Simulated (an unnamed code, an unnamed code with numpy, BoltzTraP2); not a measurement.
# ZnPbO2 (invented, CuAu-ordered zincblende type): Seebeck coefficient, 300 K against p-type doping, fitted and tested on a withheld row

System: ZnPbO2 (invented, CuAu-ordered zincblende type), 1 Zn, 1 Pb and 2 O in the cell, space group P-4m2. Cell as run: a = 3.596, b = 3.596, c = 5.136 Å, angles 90.0, 90.0, 90.0°, 4 atoms. From the study “ZnPbO2 (invented, CuAu-ordered zincblende type): band edges, effective masses and transport”.

Method: DFT PBE, scalar-relativistic, plane waves, PAW (unnamed code). Settings shared by all rows: cutoff 420 eV. Semilocal functionals usually give gaps that are too small, and light masses that are too light along with them. Spin–orbit coupling is left out, which can shift and split bands of the heavier elements. The structure was built on a prototype and is not known to exist; its stability against other structures was not tested.

Boltzmann transport in rigid bands with a constant relaxation time, without phonon drag. Mean of the diagonal.

Computed values, one withheld:

```tsv
p-type doping (cm⁻³)	Seebeck coefficient, 300 K (μV/K)
1.000e17	700.5
1.000e18	502.4
3.000e18	408.3
1.000e19	306.5
3.000e19	?
1.000e20	130.1
3.000e20	70.4
1.000e21	30.3
```

**Question.** What Seebeck coefficient, 300 K should the row at p-type doping = 3.000e19 cm⁻³ hold? Fit a suitable law to the other rows.

**Law.** For a non-degenerate semiconductor the Seebeck coefficient moves by (k/e) ln 10 = 198 μV/K for each decade of carriers, a straight line in log10 n. Only rows with |S| over 200 μV/K (a picked bound, near the onset of degeneracy) and past any maximum of |S| are used. In symbols, S = c0 + c1 log10 n, with Seebeck coefficient, 300 K in μV/K.

**Fit.** Least squares on 4 rows: the means are 18.1193 for log10 n and 479.425 for the value; the sums about the means are Sxx = 2.17065 and Sxy = -427.927. So c1 = Sxy/Sxx = -197.142 and c0 = 479.425 − c1 × 18.1193 = 4051.5.

```tsv
p-type doping (cm⁻³)	log10 n	computed	fit	computed − fit
1.000e17	17	700.5	700.09	0.41
1.000e18	18	502.4	502.94	-0.54
3.000e18	18.477	408.3	408.91	-0.61
1.000e19	19	306.5	305.80	0.70
```

The slope is -197 μV/K a decade, 99 % of the non-degenerate 198.

**Prediction.** At p-type doping = 3.000e19 cm⁻³, log10 n = 19.477, so the law predicts 211.77 μV/K. The computed value is 217.2 μV/K, 5.43 above the prediction (2.6 % of it). The row lies beyond the fitted rows, so this is an extrapolation. The miss is 9.4 times the rms residual of the fit, 0.58.

Measured cost of this study's runs, whether or not they are used above (unnamed code, PBE, ZnPbO2, 4 atoms, cutoff 420 eV), all on 2 threads of Intel Xeon 6975P-C (Granite Rapids), shared host:

| run | k-mesh | dense mesh | runs | wall time |
| --- | --- | --- | --- | --- |
| SCF | 6×6×4 | – | 1 | 1.1 s |
| cell relaxation | 6×6×4 | – | 1 | 12 s |
| cell relaxation | 10×10×8 | – | 3 | 32 to 39 s each |
| SCF, dense-mesh levels and bands, from a saved state | 10×10×8 | 16×16×12 | 1 | 17 s |
| SCF and states at listed k-points, from a saved state | 10×10×8 | – | 1 | 13 s |

[Launcher and loader lines and one remark on files are left out of these logs.]

[Logs are printed without paths, hosts, clocks, repeated set-up lines and the standing remarks that a program may print on its own settings, such as how far it seeks lower states.]

[Hosts, paths, dates, database ids (printed as entryN), source tags and the programs' standing remarks are cut or masked in the printed files.]
